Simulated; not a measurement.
# Simulated STM of Pd(110)-(2x1)-S added row, part 2 of 3

Aim: Tersoff-Hamann images and vacuum spectra of Pd(110)-(2x1)-S added row.

Plane-wave DFT, LDA, built-in PAW (the session's first sound run).

So far, work function, upper face (eV): step 2 (relaxing the slab) 5.28.

**3. Band densities for the images**

This step: plane-wave DFT, LDA, built-in PAW; Tersoff-Hamann images.

In the Tersoff-Hamann model the current follows the density of the states between the Fermi level and the bias, at the tip's place. That density is a faint tail, so the mesh is dense, empty bands are added and converged tightly, and narrow windows give the spectrum.

Contents of input.yaml:

```yaml
crystal:
  lattice:
    - [3.89, 0.0, 0.0]
    - [0.0, 5.5012907576, 0.0]
    - [0.0, 0.0, 23.4012907576]
  atoms:
    - { symbol: Pd, position: [0.0, 0.0, 0.3632278274] }
    - { symbol: Pd, position: [0.0, 0.5, 0.3632278274] }
    - { symbol: Pd, position: [0.5, 0.25, 0.4219990594] }
    - { symbol: Pd, position: [0.5, 0.75, 0.4219990594] }
    - { symbol: Pd, position: [0.0, 0.0, 0.4735990317] }
    - { symbol: Pd, position: [0.0, 0.5, 0.4812981091] }
    - { symbol: Pd, position: [0.5, 0.2592350251, 0.5380630128] }
    - { symbol: Pd, position: [0.5, 0.7407649749, 0.5380630128] }
    - { symbol: Pd, position: [0.0, 0.0, 0.5835085482] }
    - { symbol: S, position: [0.5, 0.0, 0.6218413002] }
kpoints:
  mp_grid: { grid: [16, 12, 1] }
hamiltonian:
  xc: lda
scf:
  occupations: { method: fermi_dirac, width: 0.05 }
  convergence: { dr2_threshold: 1.0e-09 }
  n_extra_bands: 22
efield:
  axis: 3
  dipole_correction: true
  ramp_position: 0.97
  ramp_width: 0.06
output:
  band_densities:
    - { e_range: [-0.05, 0] }
    - { e_range: [-0.4, 0] }
    - { e_range: [-1.2, 0] }
    - { e_range: [0, 0.05] }
    - { e_range: [0, 0.4] }
    - { e_range: [0, 1.2] }
    - { e_range: [-2.0, -1.8] }
    - { e_range: [-1.8, -1.6] }
    - { e_range: [-1.6, -1.4] }
    - { e_range: [-1.4, -1.2] }
    - { e_range: [-1.2, -1.0] }
    - { e_range: [-1.0, -0.8] }
    - { e_range: [-0.8, -0.6] }
    - { e_range: [-0.6, -0.4] }
    - { e_range: [-0.4, -0.2] }
    - { e_range: [-0.2, 0.0] }
    - { e_range: [0.0, 0.2] }
    - { e_range: [0.2, 0.4] }
    - { e_range: [0.4, 0.6] }
    - { e_range: [0.6, 0.8] }
    - { e_range: [0.8, 1.0] }
    - { e_range: [1.0, 1.2] }
    - { e_range: [1.2, 1.4] }
    - { e_range: [1.4, 1.6] }
    - { e_range: [1.6, 1.8] }
    - { e_range: [1.8, 2.0] }
  band_residual_tolerance: 0.0001
  dos: { projected: true, e_range: [-5, 4] }
  write_potential: true
  write_density: true
  volumetric_format: npy
```

The run is started by

```sh
dft run input.yaml --threads 4 --pin off --max-ram 6144MiB --backend cpu --events-out ev --progress --plain --runs-dir out
```

Numbers of over 12 decimals in the logs are rounded to 6 here.

Output:

```text
[...]
Crystal: 10 atoms, lattice volume = 500.788 Å³
Basis set: ecut = 420 eV, 9841 PW (Γ)
Bands: 106, of which v1, the nominal top of the filled ones, is band 84 counted from 1 (83 counted from 0)
Symmetry: 4 space group operations
[...]
k-points: 63 of 192
[...]
SCF iter   1: F=—  HF=-62466.760999 eV  |F-HF|=—  |Δ(HF+E_count)|=         —  Δρ=9.06e-3  dr2=7.25e-1  ethr=1.77e-3  p=-0.041 e·Å  D=-1.49e-2 V/Å  ΔV_dip=0.35 eV  dr2_dipole=9.61e-2  V_vac-E_F(+/−)=5.18/4.83 eV  ⟨swp⟩=8.3  Hψ=32386  notcnv=0  defer=462
[...]
SCF iter  15: F=-62466.668413 eV  HF=-62466.668413 eV  |F-HF|=2.91e-10  |Δ(HF+E_count)|=  9.31e-10  Δρ=1.69e-7  dr2=2.37e-10  ethr=1.00e-12  p=-0.017 e·Å  D=-6.26e-3 V/Å  ΔV_dip=0.15 eV  dr2_dipole=2.18e-14  V_vac-E_F(+/−)=5.25/5.11 eV  ⟨swp⟩=24.1  Hψ=31192  notcnv=0
SCF 1 converged in 15 iterations: F = -62466.668413 eV  dr2 = 2.37e-10
[...]
SCF converged after 15 iterations
Free energy (F): -62466.668413 eV
[...]
Internal energy: -62466.519505 eV  (E = F + TS)
E sigma→0 (E₀):  -62466.593959 eV
Entropy (-TS):   -0.148908 eV (-14.891 meV/atom)
Fermi energy:    1.811073 eV
Dipole field:    D = -0.006259 V/Å  (p = -0.017322 e·Å, saw-weighted, corrected)
Work function:   Φ+ = 5.2537 eV   Φ− = 5.1072 eV
[...]
--- Band table (eV; the first three rows and the last of 63) ---
  k-point 0: bands = [... 80 lower, 1.7167, 1.7265, 1.8854, 1.9372, 2.0359, 2.4316, 2.9242, 3.7595, ... 18 higher]
  k-point 1: bands = [... 80 lower, 1.6666, 1.7088, 1.8739, 1.9264, 1.9706, 2.4324, 2.9806, 3.4481, ... 18 higher]
  k-point 2: bands = [... 80 lower, 1.6082, 1.6685, 1.8030, 1.8296, 1.9421, 2.3796, 2.8458, 3.0947, ... 18 higher]
  k-point 62: bands = [... 80 lower, 1.2145, 1.2890, 1.4875, 1.5025, 2.0757, 2.4259, 2.7200, 2.7932, ... 18 higher]
--- Band densities, each state counted as filled ---
  window                                       electrons  max residual (eV)  cut levels
  e_range: [-0.05, 0]                           1.145833             3.3e-6           0
  e_range: [-0.4, 0]                            7.906250             3.3e-6           0
  e_range: [-1.2, 0]                           22.197917             3.3e-6           0
  e_range: [0, 0.05]                            0.906250             8.4e-6           0
  e_range: [0, 0.4]                             3.989583             2.2e-5           0
  e_range: [0, 1.2]                             6.927083             4.4e-5           0
  e_range: [-2, -1.8]                           2.843750             2.6e-6           0
  e_range: [-1.8, -1.6]                         4.135417             2.3e-6           0
  e_range: [-1.6, -1.4]                         4.333333             2.3e-6           0
  e_range: [-1.4, -1.2]                         3.447917             2.5e-6           0
  e_range: [-1.2, -1]                           3.250000             2.3e-6           0
  e_range: [-1, -0.8]                           3.208333             2.1e-6           0
  e_range: [-0.8, -0.6]                         3.864583             2.2e-6           0
  e_range: [-0.6, -0.4]                         3.968750             2.5e-6           0
  e_range: [-0.4, -0.2]                         3.656250             2.8e-6           0
  e_range: [-0.2, 0]                            4.250000             3.3e-6           0
  e_range: [0, 0.2]                             2.427083             1.3e-5           0
  e_range: [0.2, 0.4]                           1.562500             2.2e-5           0
  e_range: [0.4, 0.6]                           0.989583             3.8e-5           0
  e_range: [0.6, 0.8]                           0.708333             4.4e-5           0
  e_range: [0.8, 1]                             0.531250             2.1e-5           0
  e_range: [1, 1.2]                             0.708333             2.8e-5           0
  e_range: [1.2, 1.4]                           0.635417             3.1e-5           0
  e_range: [1.4, 1.6]                           0.468750             1.5e-5           0
  e_range: [1.6, 1.8]                           0.656250             1.5e-5           0
  e_range: [1.8, 2]                             0.364583             2.9e-5           0
```

Wall time 2.9 min (4 threads of AMD EPYC 7R43, shared host); peak memory 3.6 GiB.

In the SCF lines HF is the Harris–Foulkes energy and dr2 the Hartree energy of the density residual, in eV; the loop may stop once dr2 is under the threshold and the program's other checks hold. Hψ counts applications of the Hamiltonian.

This step gave:

* energy at zero smearing: -62466.5940 eV
* work function, upper face: 5.254 eV
* work function, lower face: 5.107 eV
* dipole along the normal: -0.01732 e·Å
* decay constant at -0.05 V: 1.387 Å⁻¹
* decay constant at -0.4 V: 1.427 Å⁻¹
* decay constant at -1.2 V: 1.417 Å⁻¹
* decay constant at +0.05 V: 1.390 Å⁻¹
* decay constant at +0.4 V: 1.402 Å⁻¹
* decay constant at +1.2 V: 1.268 Å⁻¹
* step between the vacuum levels: 0.1465 eV

Tip height over the top atom over a1 and a2. Constant current at the density 6.886e-07 e/Å^3, sample bias +0.4 V.

Ten even steps from '_' (3.44 Å) to '@' (4.21 Å):
```
====++++****##%%%%@@@@@@@@@@@@@@@@@@@@%%%%##****++++==
====++++**####%%%%@@@@@@@@@@@@@@@@@@@@%%%%####**++++==
====++++**####%%%%@@@@@@@@@@@@@@@@@@@@%%%%####**++++==
====++++****##%%%%@@@@@@@@@@@@@@@@@@@@%%%%##****++++==
======++++**####%%%%@@@@@@@@@@@@@@@@%%%%####**++++====
----====++****####%%%%%%%%@@@@%%%%%%%%####****++====--
::::----==++++**######%%%%%%%%%%%%######**++++==----::
....::::--==++++****################****++++==--::::..
____....::--====++********************++====--::....__
______..::----==++++****************++++==----::..____
____....::--====++********************++====--::....__
....::::--==++++****################****++++==--::::..
::::----==++++**######%%%%%%%%%%%%######**++++==----::
----====++****####%%%%%%%%@@@@%%%%%%%%####****++====--
======++++**####%%%%@@@@@@@@@@@@@@@@%%%%####**++++====
====++++****##%%%%@@@@@@@@@@@@@@@@@@@@%%%%##****++++==
====++++**####%%%%@@@@@@@@@@@@@@@@@@@@%%%%####**++++==
====++++**####%%%%@@@@@@@@@@@@@@@@@@@@%%%%####**++++==
====++++****##%%%%@@@@@@@@@@@@@@@@@@@@%%%%##****++++==
====++++****##%%%%@@@@@@@@@@@@@@@@@@@@%%%%##****++++==
```
Columns: a1 from 0 to 0.963; rows upwards: a2 from 0 to 0.95.

Tip height over the top atom over a1 and a2. Constant current at the density 2.923e-06 e/Å^3, sample bias +1.2 V.

Ten even steps from '0' (3.27 Å) to '9' (4.30 Å):
```
777778889999999999998887777
667778888999999999988887776
666677788899999999888777666
556667778888888888887776665
455556677777888877777665555
344455566667777776666555444
223334455566666666555443332
111223344445555554444332211
000112233344444444333221100
000011223333444433332211000
000112233344444444333221100
111223344445555554444332211
223334455566666666555443332
344455566667777776666555444
455556677777888877777665555
556667778888888888887776665
666677788899999999888777666
667778888999999999988887776
777778889999999999998887777
777788889999999999998888777
```
Columns: a1 from 0 to 0.963; rows upwards: a2 from 0 to 0.95.

Tip height over the top atom over a1 and a2. Constant current at the density 4.768e-06 e/Å^3, sample bias -0.05 V.

Values in Å, 12 rows by 16 columns, each cell a mean:
```
2.50 2.51 2.54 2.59 2.63 2.68 2.71 2.73 2.73 2.72 2.70 2.66 2.62 2.57 2.53 2.50
2.45 2.46 2.50 2.55 2.61 2.65 2.69 2.71 2.72 2.71 2.68 2.64 2.59 2.53 2.48 2.45
2.35 2.37 2.41 2.47 2.54 2.59 2.63 2.65 2.66 2.65 2.61 2.57 2.51 2.45 2.39 2.36
2.16 2.18 2.24 2.31 2.38 2.44 2.48 2.51 2.51 2.50 2.46 2.41 2.35 2.28 2.21 2.17
1.94 1.97 2.03 2.11 2.18 2.25 2.30 2.32 2.33 2.32 2.28 2.22 2.16 2.07 2.00 1.95
1.77 1.80 1.87 1.96 2.04 2.10 2.15 2.18 2.19 2.17 2.13 2.08 2.01 1.92 1.84 1.78
1.86 1.89 1.95 2.03 2.11 2.18 2.23 2.25 2.26 2.25 2.21 2.15 2.08 2.00 1.92 1.87
2.08 2.10 2.16 2.24 2.31 2.37 2.41 2.44 2.45 2.43 2.40 2.35 2.28 2.20 2.14 2.09
2.27 2.30 2.34 2.41 2.48 2.53 2.57 2.60 2.60 2.59 2.56 2.51 2.45 2.38 2.32 2.28
2.42 2.43 2.47 2.53 2.59 2.64 2.68 2.70 2.70 2.69 2.66 2.62 2.57 2.51 2.46 2.42
2.48 2.50 2.53 2.58 2.63 2.67 2.71 2.73 2.73 2.72 2.69 2.65 2.61 2.56 2.52 2.49
2.51 2.52 2.55 2.59 2.64 2.68 2.71 2.73 2.73 2.72 2.70 2.66 2.62 2.57 2.54 2.52
```
Columns: a1 from 0 to 0.963; rows upwards: a2 from 0 to 0.95.

Tip height over the top atom over a1 and a2. Constant current at the density 6.697e-08 e/Å^3, sample bias -0.05 V.

Ten even steps from '_' (3.83 Å) to '@' (4.10 Å):
```
========++****####%%%%@@@@@@@@@@@@%%%%####****++======
========++****##%%%%@@@@@@@@@@@@@@@@%%%%##****++======
========++****##%%%%@@@@@@@@@@@@@@@@%%%%##****++======
--======++****##%%%%@@@@@@@@@@@@@@@@%%%%##****++======
------====++**####%%%%@@@@@@@@@@@@%%%%####**++====----
::::----====++****##%%%%%%%%%%%%%%%%##****++====----::
....::::----==++++****############****++++==----::::..
__......::----====++++************++++====----::......
______....::::--====++++++++++++++++====--::::....____
________....::----====++++++++++++====----::....______
______....::::--====++++++++++++++++====--::::....____
__......::----====++++************++++====----::......
....::::----==++++****############****++++==----::::..
::::----====++****##%%%%%%%%%%%%%%%%##****++====----::
------====++**####%%%%@@@@@@@@@@@@%%%%####**++====----
--======++****##%%%%@@@@@@@@@@@@@@@@%%%%##****++======
========++****##%%%%@@@@@@@@@@@@@@@@%%%%##****++======
========++****##%%%%@@@@@@@@@@@@@@@@%%%%##****++======
========++****####%%%%@@@@@@@@@@@@%%%%####****++======
--======++++**####%%%%@@@@@@@@@@@@%%%%####**++++======
```
Columns: a1 from 0 to 0.963; rows upwards: a2 from 0 to 0.95.

Density over a1 and a2. Constant height 4 Å over the top atom, sample bias +0.05 V.

Values in units of 1e-7 e/Å³, 12 rows by 16 columns, each cell a mean:
```
0.4 0.5 0.6 0.8 1.0 1.1 1.3 1.4 1.4 1.4 1.2 1.1 0.9 0.7 0.5 0.4
0.4 0.5 0.6 0.7 0.9 1.1 1.3 1.3 1.4 1.3 1.2 1.0 0.8 0.7 0.5 0.4
0.4 0.5 0.5 0.7 0.8 1.0 1.1 1.2 1.2 1.2 1.1 0.9 0.8 0.6 0.5 0.4
0.4 0.4 0.5 0.6 0.7 0.8 1.0 1.0 1.0 1.0 0.9 0.8 0.7 0.5 0.4 0.4
0.3 0.4 0.4 0.5 0.6 0.7 0.8 0.9 0.9 0.9 0.8 0.7 0.6 0.5 0.4 0.3
0.3 0.3 0.4 0.5 0.6 0.7 0.7 0.8 0.8 0.8 0.7 0.6 0.5 0.4 0.4 0.3
0.3 0.3 0.4 0.5 0.6 0.7 0.8 0.8 0.8 0.8 0.7 0.7 0.6 0.5 0.4 0.3
0.4 0.4 0.5 0.6 0.7 0.8 0.9 1.0 1.0 0.9 0.9 0.8 0.6 0.5 0.4 0.4
0.4 0.4 0.5 0.7 0.8 0.9 1.1 1.1 1.1 1.1 1.0 0.9 0.7 0.6 0.5 0.4
0.4 0.5 0.6 0.7 0.9 1.1 1.2 1.3 1.3 1.3 1.2 1.0 0.8 0.7 0.5 0.4
0.4 0.5 0.6 0.8 0.9 1.1 1.3 1.4 1.4 1.4 1.2 1.1 0.9 0.7 0.5 0.4
0.4 0.5 0.6 0.8 1.0 1.2 1.3 1.4 1.4 1.4 1.3 1.1 0.9 0.7 0.5 0.4
```
Columns: a1 from 0 to 0.963; rows upwards: a2 from 0 to 0.95.

Local density of states 4 A over the top atom against energy, zero at the Fermi level; values in e/(Å³ eV):

| energy (eV) | mean over the cell | over S (atom 10) | over Pd (atom 9) |
| --- | --- | --- | --- |
| -1.90 | 3.5e-7 | 9.3e-7 | 2.9e-7 |
| -1.70 | 1.0e-6 | 3.3e-6 | 4.3e-7 |
| -1.50 | 7.8e-7 | 2.3e-6 | 5.4e-7 |
| -1.30 | 6.5e-7 | 2.0e-6 | 4.5e-7 |
| -1.10 | 8.1e-7 | 2.1e-6 | 8.6e-7 |
| -0.90 | 1.3e-6 | 3.4e-6 | 1.5e-6 |
| -0.70 | 2.0e-6 | 5.4e-6 | 2.4e-6 |
| -0.50 | 1.1e-6 | 2.8e-6 | 1.6e-6 |
| -0.30 | 7.8e-7 | 2.0e-6 | 7.4e-7 |
| -0.10 | 1.1e-6 | 2.0e-6 | 1.1e-6 |
| -0.03 | 1.3e-6 | 1.8e-6 | 1.1e-6 |
| 0.03 | 1.5e-6 | 2.9e-6 | 8.3e-7 |
| 0.10 | 1.3e-6 | 2.5e-6 | 7.6e-7 |
| 0.30 | 2.1e-6 | 3.8e-6 | 1.2e-6 |
| 0.50 | 4.2e-6 | 1.0e-5 | 4.5e-6 |
| 0.70 | 4.1e-6 | 1.0e-5 | 5.3e-6 |
| 0.90 | 1.1e-6 | 2.6e-6 | 1.4e-6 |
| 1.10 | 1.7e-6 | 4.2e-6 | 1.9e-6 |
| 1.30 | 8.5e-6 | 2.1e-5 | 1.3e-5 |
| 1.50 | 3.7e-6 | 8.4e-6 | 5.3e-6 |
| 1.70 | 2.8e-6 | 6.0e-6 | 3.6e-6 |
| 1.90 | 2.4e-6 | 3.2e-6 | 3.1e-6 |

States from 0 to 1.2 eV. Planar mean of the window's density against height over the top atom:

| height over the top atom (Å) | planar mean of the window's density (e/Å³) |
| --- | --- |
| 1.50 | 0.00227 |
| 1.75 | 0.00115 |
| 2.00 | 5.8e-4 |
| 2.25 | 2.9e-4 |
| 2.50 | 1.5e-4 |
| 2.75 | 7.6e-5 |
| 3.00 | 3.9e-5 |
| 3.25 | 2.0e-5 |
| 3.50 | 1.1e-5 |
| 3.75 | 5.5e-6 |
| 4.00 | 2.9e-6 |
| 4.25 | 1.6e-6 |
| 4.50 | 8.4e-7 |
| 4.75 | 4.5e-7 |
| 5.00 | 2.4e-7 |
| 5.25 | 1.3e-7 |
| 5.50 | 7.3e-8 |
| 5.75 | 4.0e-8 |
| 6.00 | 2.2e-8 |
| 6.25 | 1.2e-8 |
| 6.50 | 6.5e-9 |
| 6.75 | 3.5e-9 |
| 7.00 | 1.8e-9 |

Projected DOS per atom over height of the atomic layer and energy from the Fermi level. Layers: Pd2 Pd2 Pd2 Pd2 Pd S from below.

Values in states/eV, 22 rows by 6 columns, each cell a mean:
```
0.02 0.02 0.01 0.02 0.02 0.06
0.02 0.02 0.02 0.02 0.01 0.03
0.02 0.03 0.02 0.04 0.04 0.13
0.02 0.04 0.02 0.03 0.04 0.09
0.03 0.04 0.03 0.03 0.03 0.06
0.04 0.05 0.05 0.05 0.05 0.11
0.06 0.06 0.08 0.12 0.27 0.42
0.08 0.09 0.10 0.13 0.23 0.36
0.18 0.21 0.31 0.39 0.49 0.89
1.73 1.68 1.54 1.06 0.65 0.90
3.09 2.35 2.06 1.24 0.54 0.43
2.72 1.79 1.52 1.90 0.51 0.49
2.44 1.44 1.64 1.68 0.67 0.42
2.85 1.91 1.77 2.40 1.82 0.63
2.21 1.18 1.60 1.75 1.95 0.41
2.31 1.86 2.07 2.12 1.65 0.51
2.24 2.33 1.89 2.38 1.57 0.48
1.59 2.05 1.40 1.68 1.87 0.57
1.00 1.78 1.11 1.43 1.60 0.40
0.75 1.88 1.70 1.55 1.46 0.43
0.54 1.87 2.75 1.55 1.47 0.72
0.43 1.52 2.26 1.30 1.62 0.55
```
Columns: height of the atomic layer (Å) from 8.5 to 14.6 (not evenly spaced); rows upwards: energy from the Fermi level (eV) from -4.97 to 3.92.

Band density in the cb plane at fractional x = 0.500, with atoms of Pd and S within 0.2 Å of it.

Values in units of 1e-2 Å⁻³, 8 rows by 16 columns, each cell a mean:
```
0.0 0.0 0.0 0.9 0.7 0.1 0.5 0.1 0.5 0.3 0.0 0.0 0.0 0.0 0.0 0.0
0.0 0.0 0.1 3.7 3.7 0.2 2.4 0.8 0.3 0.1 0.0 0.0 0.0 0.0 0.0 0.0
0.0 0.0 0.1 2.9 3.4 0.2 2.2 0.7 0.0 0.0 0.0 0.0 0.0 0.0 0.0 0.0
0.0 0.0 0.1 0.2 0.3 0.1 0.2 0.1 0.0 0.0 0.0 0.0 0.0 0.0 0.0 0.0
0.0 0.0 0.1 0.7 0.9 0.1 0.6 0.3 0.0 0.0 0.0 0.0 0.0 0.0 0.0 0.0
0.0 0.0 0.1 3.5 3.9 0.2 2.7 0.9 0.1 0.0 0.0 0.0 0.0 0.0 0.0 0.0
0.0 0.0 0.1 3.2 3.0 0.1 1.9 0.5 0.4 0.2 0.0 0.0 0.0 0.0 0.0 0.0
0.0 0.0 0.0 0.3 0.3 0.0 0.2 0.1 0.4 0.3 0.0 0.0 0.0 0.0 0.0 0.0
```
Columns run along c (16.0 Å, from fractional 0.26 to 0.94 of the cell), rows up along b (5.5 Å). Atoms in or near the plane, at fractional coordinates: Pd at (0.42, 0.25), Pd at (0.42, 0.75), Pd at (0.54, 0.26), Pd at (0.54, 0.74), S at (0.62, 0.00).

Band density in the cb plane at fractional x = 0.500, with atoms of Pd and S within 0.2 Å of it.

Values in Å⁻³, 8 rows by 16 columns, each cell a mean:
```
0.00 0.00 0.00 0.06 0.06 0.00 0.04 0.01 0.02 0.02 0.00 0.00 0.00 0.00 0.00 0.00
0.00 0.00 0.01 0.29 0.29 0.01 0.21 0.07 0.01 0.01 0.00 0.00 0.00 0.00 0.00 0.00
0.00 0.00 0.01 0.23 0.26 0.02 0.19 0.06 0.00 0.00 0.00 0.00 0.00 0.00 0.00 0.00
0.00 0.00 0.00 0.02 0.03 0.00 0.02 0.01 0.00 0.00 0.00 0.00 0.00 0.00 0.00 0.00
0.00 0.00 0.00 0.06 0.07 0.01 0.06 0.02 0.00 0.00 0.00 0.00 0.00 0.00 0.00 0.00
0.00 0.00 0.01 0.27 0.30 0.02 0.23 0.08 0.00 0.00 0.00 0.00 0.00 0.00 0.00 0.00
0.00 0.00 0.01 0.25 0.24 0.01 0.17 0.05 0.02 0.01 0.00 0.00 0.00 0.00 0.00 0.00
0.00 0.00 0.00 0.03 0.02 0.00 0.02 0.01 0.02 0.02 0.00 0.00 0.00 0.00 0.00 0.00
```
Columns run along c (16.0 Å, from fractional 0.26 to 0.94 of the cell), rows up along b (5.5 Å). Atoms in or near the plane, at fractional coordinates: Pd at (0.42, 0.25), Pd at (0.42, 0.75), Pd at (0.54, 0.26), Pd at (0.54, 0.74), S at (0.62, 0.00).

(Part 2 of 3 ends here.)

[Logs are printed without paths, hosts, clocks, repeated set-up lines and the standing remarks that a program may print on its own settings, such as how far it seeks lower states.]

[Hosts, paths, dates, database ids (printed as entryN), source tags and the programs' standing remarks are cut or masked in the printed files.]
